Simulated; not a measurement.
# InPdW in the AlB2 type: lattice stability ahead of a resistivity run

The plan: relax InPdW in the AlB2 type, check its phonons, and, if the lattice is stable, compute its Eliashberg function and ρ(T).

Main program and level: unnamed code; DFT PBE, scalar-relativistic, plane waves, PAW; PAW set soft_1.

The structure was built from a prototype and need not be the compound's stable phase.

## 1. The structure

It takes space group P-6m2 (No. 187, hexagonal). Conventional cell: a = 3.963 Å, b = 3.963 Å, c = 4.161 Å, α = 90.00°, β = 90.00°, γ = 120.00°. W has 6 In at 3.09 Å and 6 Pd at 3.09 Å nearest. Nearest to In lie 3 Pd at 2.29 Å and 6 W at 3.09 Å. Nearest to Pd lie 3 In at 2.29 Å and 6 W at 3.09 Å. Farther neighbours are not listed.

## 2. Rough relaxation

Large forces or a large pressure at the start call for a first relaxation with loose thresholds.

File input.yaml:

```yaml
crystal:
  lattice:
    - [3.96292, 0.0, 0.0]
    - [-1.98146, 3.43199, 0.0]
    - [0.0, 0.0, 4.16106]
  atoms:
    - { symbol: W, position: [0.0, 0.0, 0.0] }
    - { symbol: In, position: [0.33333333, 0.66666667, 0.5] }
    - { symbol: Pd, position: [0.66666667, 0.33333333, 0.5] }
kpoints:
  mp_grid: { grid: [6, 6, 6] }
hamiltonian:
  xc: pbe
  pseudopotentials: { kind: paw, paw: { folder: soft_1 } }
scf:
  occupations: { method: gaussian, width: 0.1 }
output:
  forces: true
  stress: true
  eigenvalues: true
relax:
  adjacent_minimum: "off"
  f_tol: 0.05
  max_steps: 80
  cell: { stress_tol: 0.5 }
```

The run is started by

```sh
dft run input.yaml --threads 4 --pin off --max-ram 12288MiB --backend cpu --events-out ev --progress --plain --runs-dir out
```

Numbers of over 12 decimals in the logs are rounded to 6 here.

Output:

```text
The last accepted step is kept in <dir> (removed where the run ends without a failure and the disk answers)
Engine: dft, x86_64-unknown-linux-gnu
Pseudopotentials: kind: paw
Pseudopotential: W, paw, valence charge 14, recommended cutoff 420 eV (normal), soft_1/W.paw
Pseudopotential: In, paw, valence charge 13, recommended cutoff 420 eV (normal), soft_1/In.paw
Pseudopotential: Pd, paw, valence charge 18, recommended cutoff 420 eV (normal), soft_1/Pd.paw
Functional definition: PBE
  parameter kappa = 0.804
  parameter beta = 0.066725
  exchange = pbe_x(kappa = kappa, mu = beta*pi^2/3)
  correlation = pbe_c(beta = beta)
Crystal: 3 atoms, lattice volume = 56.593 Å³
Basis set: ecut = 420 eV, 1105 PW (Γ), exchange–correlation on 54×54×60 points (8 copies of the dense FFT grid, shifted against one another)
Bands: 27, of which v1, the nominal top of the filled ones, is band 23 counted from 1 (22 counted from 0)
Symmetry: 12 space group operations
Space group: P-6m2 (ITA 187), of the structure as read, at distance tolerance 3.8e-5 Å
k-points: 28 of 216 (time reversal used)
Non-local potential: W, projectors of the file, l = 0: 3, l = 1: 2, l = 2: 2, l = 3: 1
Non-local potential: In, projectors of the file, l = 0: 2, l = 1: 2, l = 2: 2, l = 3: 1
Non-local potential: Pd, projectors of the file, l = 0: 2, l = 1: 2, l = 2: 2, l = 3: 1
PAW form: soft (Blöchl's): semilocal exchange-correlation on the pseudo side does not see the compensation charge
PAW one-centre angular grid: W, 590 points (default); XC on 64 Gauss nodes
PAW one-centre angular grid: In, 590 points (default); XC on 64 Gauss nodes
PAW one-centre angular grid: Pd, 590 points (default); XC on 64 Gauss nodes
Initial density: superposition of atomic densities (chi_scale 0.1, normalization cell, long waves kept (reshape's long-wave potential 0.00 eV rms))
Initial wavefunctions: pseudopotential atomic-orbital guess
Functional: x = pbe(κ = 0.804, μ = 0.219515), c = pbe(β = 0.066725)
SCF iter   1: F=—  HF=-22955.037898 eV  |F-HF|=—  |Δ(HF+E_count)|=         —  Δρ=1.51e-1  dr2=1.78e1  ethr=3.10e-3  ⟨swp⟩=5.6  Hψ=2860  notcnv=0
preconditioner: auto → Kerker (q_TF=auto, 2.626 Å⁻¹)  [metal: Δε(μ)=0.018 eV  Ē_g=9.753 eV  σ=0.100 eV  W_gap=0.10  n_scr=20 (ndim 8)  ℏωp=26.6 eV  f_vac=0.000  D(μ)=4.95/eV (n_scr^D=70)]
SCF iter   2: F=—  HF=-22952.629111 eV  |F-HF|=—  |Δ(HF+E_count)|=    2.41e0  Δρ=6.35e-2  dr2=3.44e0  ethr=3.10e-3  ⟨swp⟩=2.0  Hψ=1680  notcnv=0  defer=2
SCF iter   3: F=—  HF=-22951.962744 eV  |F-HF|=—  |Δ(HF+E_count)|=   6.66e-1  Δρ=1.47e-2  dr2=2.27e-1  ethr=3.10e-3  ⟨swp⟩=2.1  Hψ=1248  notcnv=0  defer=4
SCF iter   4: F=—  HF=-22951.917859 eV  |F-HF|=—  |Δ(HF+E_count)|=   4.49e-2  Δρ=3.36e-3  dr2=1.06e-2  ethr=5.04e-4  ⟨swp⟩=2.0  Hψ=1102  notcnv=0  defer=2
SCF iter   5: F=—  HF=-22951.916025 eV  |F-HF|=—  |Δ(HF+E_count)|=   1.83e-3  Δρ=6.45e-4  dr2=3.56e-4  ethr=2.35e-5  ⟨swp⟩=1.8  Hψ=985  notcnv=0  defer=2
SCF iter   6: F=—  HF=-22951.915971 eV  |F-HF|=—  |Δ(HF+E_count)|=   5.36e-5  Δρ=1.76e-4  dr2=1.89e-5  ethr=7.92e-7  ⟨swp⟩=2.1  Hψ=1038  notcnv=0  defer=2
SCF iter   7: F=—  HF=-22951.915965 eV  |F-HF|=—  |Δ(HF+E_count)|=   6.36e-6  Δρ=4.90e-5  dr2=1.67e-6  ethr=4.20e-8  ⟨swp⟩=2.1  Hψ=1081  notcnv=0  defer=2
SCF iter   8: F=—  HF=-22951.915964 eV  |F-HF|=—  |Δ(HF+E_count)|=   2.77e-7  Δρ=1.49e-5  dr2=1.43e-7  ethr=3.72e-9  ⟨swp⟩=2.1  Hψ=1124  notcnv=0  defer=2
SCF iter   9: F=-22951.915964 eV  HF=-22951.915964 eV  |F-HF|=3.75e-9  |Δ(HF+E_count)|=   1.42e-8  Δρ=4.90e-6  dr2=1.15e-8  ethr=2.22e-10  ⟨swp⟩=4.7  Hψ=2641  notcnv=0
SCF 1 converged in 9 iterations: F = -22951.915964 eV  dr2 = 1.15e-8
  greatest PAW one-centre occupation: 1.000 electrons in one spin orbital (limit 2), on the Pd atom at site 2 (counted from 0), in its partial waves of l = 0
relax step   1: F+E_penalty+E_count = -22951.91596444 eV  Δ(F+E_penalty+E_count) = +0.000e0 eV  max|allowed force component| = 1.974e-16 eV/Å  Δτ_max = 0.0000 Å  P = +16.379 GPa  Ω = 56.593 Å³  (9 SCF iters, dr2 threshold 1.00e-7 eV, accepted)
Crystal: 3 atoms, lattice volume = 59.189 Å³
Basis set: ecut = 420 eV, 1147 PW (Γ), exchange–correlation on 54×54×60 points (8 copies of the dense FFT grid, shifted against one another)
Initial density: handed on by an earlier stage of this run
Initial wavefunctions: those handed on with the density
iter 1 solved again at ethr=3.96e-5 eV; its pass at ethr=3.10e-3 eV (dr2=1.78e-2 eV) is discarded
SCF iter   1: F=—  HF=-22953.036504 eV  |F-HF|=—  |Δ(HF+E_count)|=         —  Δρ=5.84e-3  dr2=1.71e-2  ethr=3.96e-5  ⟨swp⟩=1.1  Hψ=4254  notcnv=0
preconditioner: auto → Kerker (q_TF=auto, 2.606 Å⁻¹)  [metal: Δε(μ)=0.077 eV  Ē_g=8.812 eV  σ=0.100 eV  W_gap=0.39  n_scr=20 (ndim 8)  ℏωp=26.0 eV  f_vac=0.000  D(μ)=3.05/eV (n_scr^D=26)]
SCF iter   2: F=—  HF=-22953.035813 eV  |F-HF|=—  |Δ(HF+E_count)|=   6.91e-4  Δρ=3.12e-3  dr2=4.88e-3  ethr=3.79e-5  ⟨swp⟩=1.0  Hψ=757  notcnv=0
SCF iter   3: F=—  HF=-22953.035879 eV  |F-HF|=—  |Δ(HF+E_count)|=   6.62e-5  Δρ=7.15e-4  dr2=3.31e-4  ethr=1.09e-5  ⟨swp⟩=1.6  Hψ=778  notcnv=0
SCF iter   4: F=—  HF=-22953.035874 eV  |F-HF|=—  |Δ(HF+E_count)|=   5.40e-6  Δρ=1.56e-4  dr2=1.72e-5  ethr=7.37e-7  ⟨swp⟩=2.2  Hψ=1060  notcnv=0
SCF iter   5: F=—  HF=-22953.035864 eV  |F-HF|=—  |Δ(HF+E_count)|=   1.05e-5  Δρ=3.11e-5  dr2=9.44e-7  ethr=3.83e-8  ⟨swp⟩=2.0  Hψ=1047  notcnv=0
SCF iter   6: F=-22953.035863 eV  HF=-22953.035863 eV  |F-HF|=2.25e-8  |Δ(HF+E_count)|=   1.93e-7  Δρ=8.00e-6  dr2=5.72e-8  ethr=6.67e-10  ⟨swp⟩=5.3  Hψ=2875  notcnv=0
SCF 2 converged in 6 iterations: F = -22953.035863 eV  dr2 = 5.72e-8
relax step   2: F+E_penalty+E_count = -22953.03586334 eV  Δ(F+E_penalty+E_count) = -1.120e0 eV  max|allowed force component| = 1.727e-16 eV/Å  Δτ_max = 0.0000 Å  P = +1.145 GPa  Ω = 59.189 Å³  energy of the carried Pulay correction = -8.972e-4 eV  (6 SCF iters, dr2 threshold 3.00e-7 eV, accepted)
Crystal: 3 atoms, lattice volume = 57.944 Å³
Basis set: ecut = 420 eV, 1159 PW (Γ), exchange–correlation on 54×54×60 points (8 copies of the dense FFT grid, shifted against one another)
iter 1 solved again at ethr=2.10e-4 eV; its pass at ethr=3.10e-3 eV (dr2=9.44e-2 eV) is discarded
SCF iter   1: F=—  HF=-22953.584622 eV  |F-HF|=—  |Δ(HF+E_count)|=         —  Δρ=1.01e-2  dr2=9.43e-2  ethr=2.10e-4  ⟨swp⟩=1.0  Hψ=4216  notcnv=0
preconditioner: auto → Kerker (q_TF=auto, 2.616 Å⁻¹)  [metal: Δε(μ)=0.010 eV  Ē_g=8.898 eV  σ=0.100 eV  W_gap=0.06  n_scr=20 (ndim 8)  ℏωp=26.3 eV  f_vac=0.000  D(μ)=3.64/eV (n_scr^D=28)]
[...]
[... from here on, the SCF cycles and remarks between the steps are left out ...]
relax step   4: F+E_penalty+E_count = -22954.08506996 eV  Δ(F+E_penalty+E_count) = -5.123e-1 eV  max|allowed force component| = 1.789e-16 eV/Å  Δτ_max = 0.0000 Å  P = -0.920 GPa  Ω = 56.426 Å³  energy of the carried Pulay correction = -1.004e-4 eV  (6 SCF iters, dr2 threshold 3.00e-7 eV, accepted)
relax step   5: F+E_penalty+E_count = -22954.59986629 eV  Δ(F+E_penalty+E_count) = -5.148e-1 eV  max|allowed force component| = 2.467e-16 eV/Å  Δτ_max = 0.0000 Å  P = -0.291 GPa  Ω = 54.618 Å³  energy of the carried Pulay correction = +4.622e-4 eV  (6 SCF iters, dr2 threshold 3.00e-7 eV, accepted)
relax step   6: F+E_penalty+E_count = -22955.08022383 eV  Δ(F+E_penalty+E_count) = -4.804e-1 eV  max|allowed force component| = 1.357e-16 eV/Å  Δτ_max = 0.0000 Å  P = +1.116 GPa  Ω = 52.826 Å³  energy of the carried Pulay correction = +1.039e-3 eV  (6 SCF iters, dr2 threshold 3.00e-7 eV, accepted)
relax step   7: F+E_penalty+E_count = -22955.44241519 eV  Δ(F+E_penalty+E_count) = -3.622e-1 eV  max|allowed force component| = 1.326e-16 eV/Å  Δτ_max = 0.0000 Å  P = +3.470 GPa  Ω = 51.160 Å³  energy of the carried Pulay correction = +1.589e-3 eV  (6 SCF iters, dr2 threshold 3.00e-7 eV, accepted)
relax step   8: F+E_penalty+E_count = -22955.55138192 eV  Δ(F+E_penalty+E_count) = -1.090e-1 eV  max|allowed force component| = 1.357e-16 eV/Å  Δτ_max = 0.0000 Å  P = -2.682 GPa  Ω = 52.423 Å³  energy of the carried Pulay correction = +1.093e-3 eV  (6 SCF iters, dr2 threshold 3.00e-7 eV, accepted)
relax step   9: F+E_penalty+E_count = -22955.55863745 eV  Δ(F+E_penalty+E_count) = -7.256e-3 eV  max|allowed force component| = 1.095e-16 eV/Å  Δτ_max = 0.0000 Å  P = +0.421 GPa  Ω = 51.533 Å³  energy of the carried Pulay correction = +1.414e-3 eV  (6 SCF iters, dr2 threshold 3.00e-7 eV, accepted)
relax step  10: F+E_penalty+E_count = -22955.55880170 eV  Δ(F+E_penalty+E_count) = -1.642e-4 eV  max|allowed force component| = 8.095e-17 eV/Å  Δτ_max = 0.0000 Å  P = +0.007 GPa  Ω = 51.655 Å³  energy of the carried Pulay correction = +1.371e-3 eV  (6 SCF iters, dr2 threshold 3.00e-7 eV, accepted)
relax step  11: F+E_penalty+E_count = -22955.57751852 eV  Δ(F+E_penalty+E_count) = -1.872e-2 eV  max|allowed force component| = 1.365e-16 eV/Å  Δτ_max = 0.0000 Å  P = +0.759 GPa  Ω = 51.655 Å³  stress off target by 1.13e0 GPa  SCF on the basis re-selected at this cell (its energy is not comparable with the rows above)  (6 SCF iters)
relax step  12: F+E_penalty+E_count = -22955.57867646 eV  Δ(F+E_penalty+E_count) = -1.158e-3 eV  max|allowed force component| = 1.673e-16 eV/Å  Δτ_max = 0.0000 Å  P = +0.094 GPa  Ω = 51.845 Å³  energy of the carried Pulay correction = -6.736e-5 eV  (6 SCF iters, dr2 threshold 3.00e-7 eV, accepted)
iter 1 solved again at ethr=6.68e-9 eV; its pass at ethr=3.10e-3 eV (dr2=3.00e-6 eV) is discarded
SCF iter   1: F=—  HF=-22955.578739 eV  |F-HF|=—  |Δ(HF+E_count)|=         —  Δρ=3.36e-5  dr2=2.68e-8  ethr=6.68e-9  ⟨swp⟩=3.7  Hψ=5138  notcnv=0
preconditioner: auto → none  [metal: Δε(μ)=0.023 eV  Ē_g=9.588 eV  σ=0.100 eV  W_gap=0.13  n_scr=8 (ndim 8)  ℏωp=27.8 eV  f_vac=0.000  D(μ)=3.24/eV (n_scr^D=32)]
SCF iter   2: F=—  HF=-22955.578763 eV  |F-HF|=—  |Δ(HF+E_count)|=   2.38e-5  Δρ=1.66e-5  dr2=7.11e-9  ethr=5.95e-11  ⟨swp⟩=2.1  Hψ=1280  notcnv=0
iter 3 did not close the SCF: its close was put off for the readings that it lacked (scf_convergence_deferred on its scf_iter line)
SCF iter   3: F=-22955.578763 eV  HF=-22955.578763 eV  |F-HF|=1.29e-8  |Δ(HF+E_count)|=   3.01e-7  Δρ=3.61e-6  dr2=7.31e-10  ethr=1.58e-11  ⟨swp⟩=2.1  Hψ=970  notcnv=0
iter 4 did not close the SCF: its close was put off for the readings that it lacked (scf_convergence_deferred on its scf_iter line)
SCF iter   4: F=-22955.578763 eV  HF=-22955.578763 eV  |F-HF|=8.37e-11  |Δ(HF+E_count)|=   1.32e-8  Δρ=3.16e-7  dr2=1.05e-11  ethr=1.63e-12  ⟨swp⟩=2.1  Hψ=1192  notcnv=0
iter 5 did not close the SCF: its close was put off for the readings that it lacked (scf_convergence_deferred on its scf_iter line)
SCF iter   5: F=-22955.578763 eV  HF=-22955.578763 eV  |F-HF|=3.64e-12  |Δ(HF+E_count)|=  8.00e-11  Δρ=5.40e-8  dr2=7.38e-13  ethr=1.00e-12  ⟨swp⟩=1.0  Hψ=756  notcnv=0
iter 6 did not close the SCF: its close was put off for the readings that it lacked (scf_convergence_deferred on its scf_iter line)
SCF iter   6: F=-22955.578763 eV  HF=-22955.578763 eV  |F-HF|=7.28e-12  |Δ(HF+E_count)|=  7.28e-12  Δρ=1.50e-8  dr2=9.72e-14  ethr=1.00e-12  ⟨swp⟩=1.0  Hψ=756  notcnv=0
SCF iter   7: F=-22955.578763 eV  HF=-22955.578763 eV  |F-HF|=7.28e-12  |Δ(HF+E_count)|=  7.28e-12  Δρ=4.85e-9  dr2=7.29e-15  ethr=1.00e-12  ⟨swp⟩=1.0  Hψ=1624  notcnv=0
SCF 13 converged in 7 iterations: F = -22955.578763 eV  dr2 = 7.29e-15
relax step  13: F+E_penalty+E_count = -22955.57876286 eV  Δ(F+E_penalty+E_count) = -8.639e-5 eV  max|allowed force component| = 1.619e-16 eV/Å  Δτ_max = 0.0000 Å  P = +0.093 GPa  Ω = 51.845 Å³  stress off target by 1.43e-1 GPa  SCF on the basis re-selected at this cell (its energy is not comparable with the rows above)  (7 SCF iters)
basis re-selected at this cell: Δ(F+E_penalty+E_count) = -8.639e-5 eV, ΔP = -0.001 GPa vs the last step (what re-selecting the basis moved, of the pressure what is left beyond the Pulay correction that the steps carried, after the strain that the cell walked since its last selection, with what the two solves' SCF thresholds leave and, on support functions, any second-order correction that the steps lacked; it is no m [...]
SCF converged after 7 iterations
Free energy (F): -22955.578763 eV
Harris-Foulkes:  -22955.578763 eV  (|F-HF|=7.28e-12)
Internal energy: -22955.562586 eV  (E = F + TS)
E sigma→0 (E₀):  -22955.570674 eV
Entropy (-TS):   -0.016177 eV (-5.392 meV/atom)
Fermi energy:    18.138583 eV
--- Per-component energies (eV) ---
  E_band       = -248.987463
  E_kinetic    = 1088.375499
  E_local      = -3548.632820  (includes V_loc(G=0)·N_el)
  E_nonlocal   = 671.881084
  E_hartree    = 1450.528710
  E_xc         = -548.671861
  E_vxc        = -495.536935  (∫ρ·V_xc dr)
  E_paw        = -16597.946158  (= ΣΔE_a)
  E_vpaw       = -866.132212  (= ΣTr[D̂ρ^β])
  E_aug_tail   = 0.000505  (compensation charges beyond the density's cutoff)
  E_ewald      = -5471.097544
  E_smearing   = -0.016177  (= −TS)
  E_closure    = 0.000000  (closes the sum)
  Σ components = -22955.578763   (vs F -22955.578763, Δ=0.00e0)
--- Forces (eV/Å), atoms counted from 1 ---
  atom   1  W      0.00000000    -0.00000000     0.00000000
  atom   2  In     0.00000000    -0.00000000     0.00000000
  atom   3  Pd     0.00000000     0.00000000     0.00000000
  max |Σ_I F_I| component: 1.80e-16 eV/Å
--- Stress (GPa, compression-positive) ---
        0.142650       0.000000       0.000000
        0.000000       0.142650       0.000000
        0.000000       0.000000      -0.006023
  P = ⅓ Tr σ = 0.0931 GPa (0.931 kbar)
--- Band table (eV; the first three rows and the last of 28) ---
  k-point 0: bands = [... 19 lower, 15.7508, 15.8475, 15.8475, 20.0678, 20.0678, 20.3930, 21.9267, 21.9267]
  k-point 1: bands = [... 19 lower, 16.1346, 16.7200, 16.7200, 18.8841, 18.8841, 20.6239, 23.3836, 23.3836]
  k-point 2: bands = [... 19 lower, 17.6175, 17.6175, 18.0396, 18.1517, 18.1517, 21.2667, 21.5286, 23.6320]
  k-point 27: bands = [... 19 lower, 15.9158, 17.2026, 17.4783, 17.9585, 19.2838, 20.5056, 20.5702, 21.2372]
--- Relaxed structure (11 steps of the walk, 11 accepted, 2 SCFs on fresh bases) ---
  F+E_penalty+E_count = -22955.57876286 eV   max|allowed force component| = 1.619e-16 eV/Å   (the final SCF, on the basis selected at the relaxed cell)
  cell:  # Å, volume = 51.8454 Å³
    - [4.605413, 0, 0.0]
    - [-2.302707, 3.988405, 0.0]
    - [0.0, 0.0, 2.822556]
  atoms:
    - { symbol: W, position: [0, 0, 0.0] }
    - { symbol: In, position: [0.333333, 0.666667, 0.500000] }
    - { symbol: Pd, position: [0.666667, 0.333333, 0.500000] }
```

It took 17 s on 4 threads of Intel Xeon Platinum 8559C (Emerald Rapids), shared host; peak memory 0.48 GiB.

The steps of the relaxation:

```
step  energy less that of the first step (eV)  largest force component (eV/Å)  pressure (GPa)  volume (Å³)
   1                                   0.0000                          0.0000           16.38        56.59
   2                                  -1.1199                          0.0000            1.15        59.19
   3                                  -1.6568                          0.0000           -0.38        57.94
   4                                  -2.1691                          0.0000           -0.92        56.43
   5                                  -2.6839                          0.0000           -0.29        54.62
   6                                  -3.1643                          0.0000            1.12        52.83
   7                                  -3.5265                          0.0000            3.47        51.16
   8                                  -3.6354                          0.0000           -2.68        52.42
   9                                  -3.6427                          0.0000            0.42        51.53
  10                                  -3.6428                          0.0000            0.01        51.66
 11*                                  -3.6616                          0.0000            0.76        51.66
  12                                  -3.6627                          0.0000            0.09        51.85
 13*                                  -3.6628                          0.0000            0.09        51.85
```

Relaxation steps marked * repeat the geometry before them on a plane-wave basis chosen anew for their cell, so energy and pressure can jump there.

The run keeps the 12 symmetry operations that it works with, so distortions that break them were not tested.

```
     cell as run  before  after   change
           a (Å)   3.963  4.605  +16.2 %
           b (Å)   3.963  4.605  +16.2 %
           c (Å)   4.161  2.823  -32.2 %
volume (Å³/atom)   18.86  17.28   -8.4 %
```

The relaxed structure:

```cif
data_structure
_symmetry_space_group_name_H-M 'P 1'
_symmetry_Int_Tables_number 1
_cell_length_a 4.6054
_cell_length_b 4.6054
_cell_length_c 2.8226
_cell_angle_alpha 90.000
_cell_angle_beta 90.000
_cell_angle_gamma 120.000
_cell_volume 51.85
loop_
_atom_site_label
_atom_site_type_symbol
_atom_site_fract_x
_atom_site_fract_y
_atom_site_fract_z
_atom_site_occupancy
W1 W 0.00000 0.00000 0.00000 1
In2 In 0.33333 0.66667 0.50000 1
Pd3 Pd 0.66667 0.33333 0.50000 1
```

This step gave:

* pressure: 0.09309 GPa
* volume per atom: 17.28 Å³/atom
* metallic on mesh: yes
* gap on the k-mesh: 0 eV

The largest force is now zero by symmetry and the largest stress component 0.14 GPa.

[end of part 1 of 3]

[Logs are printed without paths, hosts, clocks, repeated set-up lines and the standing remarks that a program may print on its own settings, such as how far it seeks lower states.]

[Hosts, paths, dates, database ids (printed as entryN), source tags and the programs' standing remarks are cut or masked in the printed files.]
